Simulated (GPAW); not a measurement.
# Calculated records

```json
{"subject": "Work function of TiSi2N4 monolayer at several levels", "lattice_ang": [[2.9093, 0.0, 0.0], [-1.4546, 2.5195, 0.0], [0.0, 0.0, 20.9592]], "atoms": [["N", 1.0, 1.0, 0.334], ["Si", 0.3333, 0.6667, 0.3594], ["N", 0.3333, 0.6667, 0.4433], ["Ti", 0.0, 1.0, 0.5], ["N", 0.3333, 0.6667, 0.5567], ["Si", 0.3333, 0.6667, 0.6406], ["N", 0.0, 1.0, 0.666]], "method": "GPAW, PAW setups; slab in vacuum (and 2 further levels or steps)", "program": "GPAW 26.7.0", "settings_of_one_run": "mode pw, cutoff 500 eV, PBE, k mesh (12, 12), fermi-dirac smearing, smearing width 0.05 eV, nbands 200, dipole on, probe 4.8 Å, vac 7 Å", "cost": "10 runs, 21 min in all on 1 thread of Intel Xeon Platinum 8488C (Sapphire Rapids), shared host (the runs of this entry)", "notes": "Work functions of a gapped slab move with the place of the Fermi level in the gap; over the runs without a planted fault the highest filled level on the mesh lies 6.61 (RPBE) to 7.18 eV (vdW-DF2) under the upper vacuum level. The layer’s cell and atoms come from the relaxation; spin-orbit coupling and temperature are left out.", "results": {"work_function_both_faces_fermi_level_placed_in_the_gap_by_the_smearing": "6.10 eV", "ionisation_energy_from_the_upper_face_highest_filled_level_on_the_mesh": "6.74 eV", "electron_affinity_from_the_upper_face_lowest_empty_kohn_sham_level_on_the_mesh": "5.37 eV", "dipole_along_the_normal": "8.0e-5 e Å"}}
```

[Logs are printed without paths, hosts, clocks, repeated set-up lines and the standing remarks that a program may print on its own settings, such as how far it seeks lower states.]

[Hosts, paths, dates, database ids (printed as entryN), source tags and the programs' standing remarks are cut or masked in the printed files.]
